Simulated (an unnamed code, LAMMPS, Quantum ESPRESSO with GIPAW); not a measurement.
# Si3Al6Na6F6O15: from melt to NMR spectrum, part 2 of 3

LAMMPS, the unnamed code and Quantum ESPRESSO with GIPAW; PBEsol.

So far: A classical quench; DFT relaxation.

**3. Electric field gradients**

Quadrupolar couplings follow from the ground-state density, with its shape near the nuclei restored by PAW, so they come from a single point.

This step: DFT, PBEsol, plane-wave PAW, default files, scalar-relativistic, field gradients, on the relaxed atoms.

Contents of input.yaml:

```yaml
crystal:
  lattice:
    - [7.87826919, -0.18798726, 0.04854848]
    - [-0.18798726, 7.76849814, -0.23268385]
    - [0.04854848, -0.23268385, 7.92332795]
  atoms:
    - { symbol: Si, position: [0.43884612, 0.85903154, 0.92120212] }
    - { symbol: Si, position: [0.32425668, 0.24420756, 0.35271304] }
[... 28 atom lines left out ...]
    - { symbol: O, position: [0.78637026, 0.46851396, 0.88295208] }
    - { symbol: O, position: [-0.00242975, 0.56640132, 0.12425173] }
    - { symbol: O, position: [0.59772823, 0.95435665, 0.01964904] }
    - { symbol: O, position: [-0.01262468, 0.93039533, 0.0484521] }
    - { symbol: O, position: [0.65766398, 0.51555731, 0.19015674] }
    - { symbol: O, position: [0.10015817, 0.22526299, 0.84950024] }
  symmetry: { detect: false }
kpoints:
  mp_grid: { grid: [2, 2, 2] }
scf:
  occupations: { method: fixed }
hamiltonian:
  xc: pbesol
output:
  forces: true
  stress: true
  efg: { quadrupole_moments_barn: { Al: 0.1466, Na: 0.104, O: -0.02558 } }
  write_density: true
  write_potential: true
  elf: true
  volumetric_format: npy
```

Launch:

```sh
dft run input.yaml --threads 8 --pin off --max-ram 14336MiB --backend cpu --events-out ev --progress --plain --runs-dir out
```

Output:

```text
[... set-up, SCF cycles and energies left out ...]
--- PAW observables at the nuclei: V_zz in 10²¹ V/m², potentials from the cell's mean, atoms counted from 1 ---
  atom   1  Si V_zz =    +4.817893   η = 0.1199   by run symmetry: not_imposed
            electrostatic potential = -1354.250687 V   contact ρ = none
  atom   2  Si V_zz =    +1.076485   η = 0.8241   by run symmetry: not_imposed
            electrostatic potential = -1354.851468 V   contact ρ = none
  atom   3  Si V_zz =    +3.044110   η = 0.3510   by run symmetry: not_imposed
            electrostatic potential = -1354.644963 V   contact ρ = none
  atom   4  Al V_zz =    +3.095885   η = 0.9875   by run symmetry: not_imposed   C_q = +10.9742 MHz
            electrostatic potential = -1226.397776 V   contact ρ = none
  atom   5  Al V_zz =    -2.004800   η = 0.9217   by run symmetry: not_imposed   C_q = -7.1066 MHz
            electrostatic potential = -1226.391948 V   contact ρ = none
  atom   6  Al V_zz =    -2.809366   η = 0.9201   by run symmetry: not_imposed   C_q = -9.9586 MHz
            electrostatic potential = -1226.093745 V   contact ρ = none
  atom   7  Al V_zz =    +2.872352   η = 0.8154   by run symmetry: not_imposed   C_q = +10.1818 MHz
            electrostatic potential = -1225.997832 V   contact ρ = none
  atom   8  Al V_zz =    -1.774141   η = 0.8844   by run symmetry: not_imposed   C_q = -6.2889 MHz
            electrostatic potential = -1225.824380 V   contact ρ = none
  atom   9  Al V_zz =    +2.055373   η = 0.6559   by run symmetry: not_imposed   C_q = +7.2858 MHz
            electrostatic potential = -1224.768475 V   contact ρ = none
  atom  10  Na V_zz =    +0.897238   η = 0.4573   by run symmetry: not_imposed   C_q = +2.2563 MHz
            electrostatic potential = -976.473818 V   contact ρ = none
  atom  11  Na V_zz =    -0.448374   η = 0.7763   by run symmetry: not_imposed   C_q = -1.1275 MHz
            electrostatic potential = -976.361523 V   contact ρ = none
  atom  12  Na V_zz =    -1.742477   η = 0.5313   by run symmetry: not_imposed   C_q = -4.3818 MHz
            electrostatic potential = -976.451131 V   contact ρ = none
  atom  13  Na V_zz =    -1.355853   η = 0.2113   by run symmetry: not_imposed   C_q = -3.4096 MHz
            electrostatic potential = -976.294924 V   contact ρ = none
  atom  14  Na V_zz =    +1.771571   η = 0.1314   by run symmetry: not_imposed   C_q = +4.4550 MHz
            electrostatic potential = -976.690343 V   contact ρ = none
  atom  15  Na V_zz =    +0.865956   η = 0.9552   by run symmetry: not_imposed   C_q = +2.1776 MHz
            electrostatic potential = -976.491361 V   contact ρ = none
  atom  16  F  V_zz =    +9.757671   η = 0.1646   by run symmetry: not_imposed
            electrostatic potential = -733.535166 V   contact ρ = none
  atom  17  F  V_zz =    +7.312780   η = 0.1003   by run symmetry: not_imposed
            electrostatic potential = -734.340233 V   contact ρ = none
  atom  18  F  V_zz =    +6.570748   η = 0.3109   by run symmetry: not_imposed
            electrostatic potential = -734.595547 V   contact ρ = none
  atom  19  F  V_zz =    +2.635624   η = 0.7881   by run symmetry: not_imposed
            electrostatic potential = -736.099675 V   contact ρ = none
  atom  20  F  V_zz =    +6.290184   η = 0.2700   by run symmetry: not_imposed
            electrostatic potential = -734.505909 V   contact ρ = none
  atom  21  F  V_zz =    +6.485780   η = 0.2063   by run symmetry: not_imposed
            electrostatic potential = -734.496938 V   contact ρ = none
  atom  22  O  V_zz =    -7.026389   η = 0.6026   by run symmetry: not_imposed   C_q = +4.3460 MHz
            electrostatic potential = -617.293002 V   contact ρ = none
  atom  23  O  V_zz =    +6.227689   η = 0.2987   by run symmetry: not_imposed   C_q = -3.8520 MHz
            electrostatic potential = -618.340989 V   contact ρ = none
  atom  24  O  V_zz =    +4.820251   η = 0.4879   by run symmetry: not_imposed   C_q = -2.9814 MHz
            electrostatic potential = -618.657095 V   contact ρ = none
  atom  25  O  V_zz =    +3.416321   η = 0.9959   by run symmetry: not_imposed   C_q = -2.1131 MHz
[...]
atom  26  O  V_zz =    +2.958478   η = 0.8875   by run symmetry: not_imposed   C_q = -1.8299 MHz
[...]
atom  27  O  V_zz =    +7.148964   η = 0.1623   by run symmetry: not_imposed   C_q = -4.4218 MHz
[...]
atom  28  O  V_zz =    +6.841135   η = 0.4158   by run symmetry: not_imposed   C_q = -4.2314 MHz
[...]
atom  29  O  V_zz =    +6.231415   η = 0.5259   by run symmetry: not_imposed   C_q = -3.8543 MHz
            electrostatic potential = -618.217808 V   contact ρ = none
  atom  30  O  V_zz =    +7.273425   η = 0.2288   by run symmetry: not_imposed   C_q = -4.4988 MHz
            electrostatic potential = -618.435748 V   contact ρ = none
  atom  31  O  V_zz =    +5.821110   η = 0.4402   by run symmetry: not_imposed   C_q = -3.6005 MHz
            electrostatic potential = -618.589442 V   contact ρ = none
  atom  32  O  V_zz =    +7.186558   η = 0.3339   by run symmetry: not_imposed   C_q = -4.4450 MHz
            electrostatic potential = -618.490605 V   contact ρ = none
  atom  33  O  V_zz =    +7.520047   η = 0.2181   by run symmetry: not_imposed   C_q = -4.6513 MHz
            electrostatic potential = -618.237280 V   contact ρ = none
  atom  34  O  V_zz =    +3.826773   η = 0.6814   by run symmetry: not_imposed   C_q = -2.3669 MHz
            electrostatic potential = -619.239728 V   contact ρ = none
  atom  35  O  V_zz =    +5.998833   η = 0.3435   by run symmetry: not_imposed   C_q = -3.7104 MHz
            electrostatic potential = -618.552743 V   contact ρ = none
  atom  36  O  V_zz =    +3.142857   η = 0.8569   by run symmetry: not_imposed   C_q = -1.9439 MHz
            electrostatic potential = -619.203027 V   contact ρ = none
--- Band table (eV; the first three rows and the last of 8) ---
[...]
```

Wall time 14 s (8 threads of Arm Neoverse N1, shared host); peak memory 2.5 GiB; 1.7 min of CPU time.

The largest coupling is 11.0 MHz, on Al4 (Al[4]).

Valence density in the ac plane at fractional y = 0.753, with atoms of Al and Na and F and O within 0.2 Å of it. It is the smooth field of the valence electrons, not physical close to the nuclei.

Ten steps, logarithmic in the rise over the least value, from '_' (0 e/Å³) to '@' (12 e/Å³), each cell a mean:
```
______..::==****++--::......______......____
________..::------::------::..__::**##++..__
__________....::::--==**++==::..==@@@@%%--__
______________....--++%%%%++::..==@@@@%%--..
::::..__________..::++%%##++::..::****++::::
**++--..__________..--++++--..____......::==
@@%%++::____________..::::..__________..--**
@@%%++::..::--::______________________..--##
##**==::--**##++::____......____________::++
----::..==%%@@##--..::--==--..__________..::
....__..--##%%**::::==####**--..____________
____......::--::..::++%%@@%%==..____________
__..------....____..==##%%##==..____________
..::++**++::..____..::==++==::______________
..--++**++--..______....::..________________
..::==++==::________________________________
..::----::..________________________________
................__________________________..
....__..::------::..______________________..
....__..--++****==::____________________....
......::==**%%%%**--..__________________....
......::--**%%%%**--::..__________________..
```
Columns run along a (7.9 Å), rows up along c (7.9 Å). Atoms in or near the plane, at fractional coordinates: Al at (0.10, 0.13), Na at (0.82, 0.85), F at (0.02, 0.66), F at (0.55, 0.46), O at (0.30, 0.03).

ELF in the ac plane at fractional y = 0.753, with atoms of Al and Na and F and O within 0.2 Å of it. It is the smooth field of the valence electrons, not physical close to the nuclei.

Ten even steps from '_' (0.00) to '@' (0.83), each cell a mean:
```
....__::##@@@@@@@@++::....________::::____..
______..==##%%%%**::==**++--____--****++..__
________..::----::--%%@@%%##--__++**++**--__
......________....++@@%%@@@@++__++**++**::__
****==..________..==%%@@@@@@**__::****==__--
@@@@%%==__________::##@@@@%%++____....__--%%
%%@@@@**____________::==++--..________::##@@
%%%%@@==__::--::______________________==%%@@
@@@@%%::::**##**::__..::::::..________--##@@
####==__--##**##--__++%%%%##++::______..==**
::..____::**##**..::%%@@@@@@%%==________..::
____....__..--::__==@@%%##@@%%==____________
..==####++..______==@@@@%%@@%%--____________
--##@@@@@@**::____--##@@@@%%++..____________
--##@@@@@@##--______--++++==..______________
::**%%@@%%++..________....__________________
..::++##++::________________________________
______......::----..______________________..
________::**%%%%##==..____________________..
________##@@@@@@@@**::__________________....
..____--@@@@**##@@##--__________________....
::....==@@@@****@@%%--..__________________..
```
Columns run along a (7.9 Å), rows up along c (7.9 Å). Atoms in or near the plane, at fractional coordinates: Al at (0.10, 0.13), Na at (0.82, 0.85), F at (0.02, 0.66), F at (0.55, 0.46), O at (0.30, 0.03).

**4. The SCF step for GIPAW**

gipaw.x reads the ground state of pw.x, so the SCF is repeated there with files that carry the core reconstruction and a tight threshold. One k-point at (¼, ¼, ¼) stands for the zone, which converges faster than Γ at the same cost.

A patched development version of Quantum ESPRESSO. The PAW files were made with ld1.x from the pslibrary 1.0.0 recipes, with GIPAW reconstruction switched on.

Contents of scf.in:

```
&control
  calculation = 'scf'
  prefix = 'x'
  outdir = './tmp/'
  pseudo_dir = './'
/
&system
  ibrav = 0
  nat = 36
  ntyp = 5
  ecutwfc = 70
  ecutrho = 420
  nbnd = 108
  nosym = .true.
/
&electrons
  conv_thr = 1.0d-09
  mixing_beta = 0.7
  electron_maxstep = 100
/
ATOMIC_SPECIES
  Si 28.085 Si.pbesol-n-kjpaw_psl.1.0.0-gipaw.UPF
  Al 26.982 Al.pbesol-n-kjpaw_psl.1.0.0-gipaw.UPF
  Na 22.990 Na.pbesol-spn-kjpaw_psl.1.0.0-gipaw.UPF
  F 18.998 F.pbesol-n-kjpaw_psl.1.0.0-gipaw.UPF
  O 15.999 O.pbesol-n-kjpaw_psl.1.0.0-gipaw.UPF
CELL_PARAMETERS angstrom
  7.87826919 -0.18798726 0.04854848
  -0.18798726 7.76849814 -0.23268385
  0.04854848 -0.23268385 7.92332795
ATOMIC_POSITIONS crystal
  Si 0.43884612 0.85903154 0.92120212
  Si 0.32425668 0.24420756 0.35271304
  Si 0.82220932 0.45709794 0.08268334
  Al 0.65587356 0.34994767 0.73489946
  Al 0.28696162 0.17608473 0.74434672
  Al 0.58520493 0.52220208 0.39963745
  Al 0.04337495 0.14850654 0.04502343
  Al 0.10146752 0.77158089 0.13142009
  Al 0.67969646 0.08700387 0.18623027
  Na 0.56243083 1.00115112 0.53586664
  Na -0.00752949 0.97562986 0.52958575
  Na 0.27596532 0.70906436 0.55097816
  Na 0.99391652 0.44350160 0.66769995
  Na 0.82112389 0.77817537 0.85324140
  Na 0.36083814 0.46246624 0.05100065
  F 0.53118745 0.70725458 0.80589876
  F 0.78366948 0.99199109 0.34323595
  F 0.74171486 0.14457333 0.70719745
  F 0.02261473 0.72815657 0.66375725
  F 0.14865808 0.82344505 0.33979606
  F 0.54916972 0.73570860 0.45784157
  O 0.84165522 0.24519532 0.11691729
  O 0.24292282 0.16249219 0.52339535
  O 0.36649934 0.45160345 0.39139567
  O 0.71121325 0.43752154 0.54541503
  O 0.44794203 0.32631773 0.79987328
  O 0.20044357 0.21740439 0.19165275
  O 0.30275280 0.75348002 0.03313664
  O 0.35912542 -0.03355499 0.77485661
  O 0.50811565 0.16214816 0.30677093
  O 0.78637026 0.46851396 0.88295208
  O -0.00242975 0.56640132 0.12425173
  O 0.59772823 0.95435665 0.01964904
  O -0.01262468 0.93039533 0.04845210
  O 0.65766398 0.51555731 0.19015674
  O 0.10015817 0.22526299 0.84950024
K_POINTS crystal
  1
  0.25 0.25 0.25 1
```

Launch:

```sh
mpirun -np 8 pw.x -in scf.in > scf.out
```

Output:

```text
bravais-lattice index     =            0
     lattice parameter (alat)  =      14.8923  a.u.
     unit-cell volume          =    3267.5803 (a.u.)^3
     number of atoms/cell      =           36
     number of atomic types    =            5
     number of electrons       =       216.00
     number of Kohn-Sham states=          108
     kinetic-energy cutoff     =      70.0000  Ry
     charge density cutoff     =     420.0000  Ry
     scf convergence threshold =      1.0E-09
     mixing beta               =       0.7000
     number of iterations used =            8  plain     mixing
     Exchange-correlation= SLA-PW-PSX-PSC
                           (   1   4  10   8   0   0   0)
[...]
Si                4.00    28.08500     Si( 1.00)
     Al                3.00    26.98200     Al( 1.00)
     Na                9.00    22.99000     Na( 1.00)
     F                 7.00    18.99800     F ( 1.00)
     O                 6.00    15.99900     O ( 1.00)

     No symmetry found
[...]
number of k points=     1
[...]
Dense  grid:   474977 G-vectors     FFT dimensions: ( 100,  96, 100)

     Smooth grid:   258457 G-vectors     FFT dimensions: (  80,  80,  80)

     Initial potential from superposition of free atoms

     starting charge     215.9467, renormalised to     216.0000
     Starting wfcs are  150 randomized atomic wfcs

     Self-consistent Calculation

     iteration #  1     ecut=    70.00 Ry     beta= 0.70
     Davidson diagonalization with overlap
     ethr =  1.00E-02,  avg # of iterations =  2.0

     total energy              =   -1987.71980008 Ry
     estimated scf accuracy    <       9.08859499 Ry

     iteration #  2     ecut=    70.00 Ry     beta= 0.70
     Davidson diagonalization with overlap
     ethr =  4.21E-03,  avg # of iterations =  5.0

     total energy              =   -1992.09905720 Ry
     estimated scf accuracy    <       5.83281629 Ry

     iteration #  3     ecut=    70.00 Ry     beta= 0.70
     Davidson diagonalization with overlap
     ethr =  2.70E-03,  avg # of iterations =  2.0

     total energy              =   -1992.20216720 Ry
     estimated scf accuracy    <       1.27374301 Ry

     iteration #  4     ecut=    70.00 Ry     beta= 0.70
     Davidson diagonalization with overlap
     ethr =  5.90E-04,  avg # of iterations =  6.0

     total energy              =   -1993.08527591 Ry
     estimated scf accuracy    <       0.24120015 Ry

     iteration #  5     ecut=    70.00 Ry     beta= 0.70
     Davidson diagonalization with overlap
     ethr =  1.12E-04,  avg # of iterations =  2.0

     total energy              =   -1993.03503354 Ry
     estimated scf accuracy    <       0.12872981 Ry

     iteration #  6     ecut=    70.00 Ry     beta= 0.70
     Davidson diagonalization with overlap
     ethr =  5.96E-05,  avg # of iterations =  6.0

     total energy              =   -1993.10124706 Ry
     estimated scf accuracy    <       0.07055973 Ry

[...]
total energy              =   -1993.10091880 Ry
[...]
iteration # 26     ecut=    70.00 Ry     beta= 0.70
     Davidson diagonalization with overlap
     ethr =  4.91E-12,  avg # of iterations =  2.0

     total energy              =   -1993.10091879 Ry
     estimated scf accuracy    <          7.3E-09 Ry

     iteration # 27     ecut=    70.00 Ry     beta= 0.70
     Davidson diagonalization with overlap
     ethr =  3.37E-12,  avg # of iterations =  4.0

     total energy              =   -1993.10091879 Ry
     estimated scf accuracy    <          1.1E-09 Ry

     iteration # 28     ecut=    70.00 Ry     beta= 0.70
     Davidson diagonalization with overlap
     ethr =  5.10E-13,  avg # of iterations =  9.0

     End of self-consistent calculation
     [one-electron energies left out]

!    total energy              =   -1993.10091880 Ry
     total all-electron energy =    -10039.614282 Ry
     estimated scf accuracy    <          4.2E-10 Ry

     The total energy is the sum of the following terms:
     one-electron contribution =    -881.06590894 Ry
     hartree contribution      =     554.87870193 Ry
     xc contribution           =    -290.60739715 Ry
     ewald contribution        =    -783.02025512 Ry
     one-center paw contrib.   =    -593.28605952 Ry

     convergence has been achieved in  28 iterations
[...]
JOB DONE.
```

(Continued in part 3 of 3.)

[Banner, clock, file and message-heading lines were taken out of the pw.x and gipaw.x logs.]

[Logs are printed without paths, hosts, clocks, repeated set-up lines and the standing remarks that a program may print on its own settings, such as how far it seeks lower states.]

[Hosts, paths, dates, database ids (printed as entryN), source tags and the programs' standing remarks are cut or masked in the printed files.]

[Where a shifted k mesh is named, it is that of the shielding runs; field gradients and relaxations by the unnamed code can have run on the unshifted mesh.]

[This study's Quantum ESPRESSO runs used a patched development version (8.0dev).]
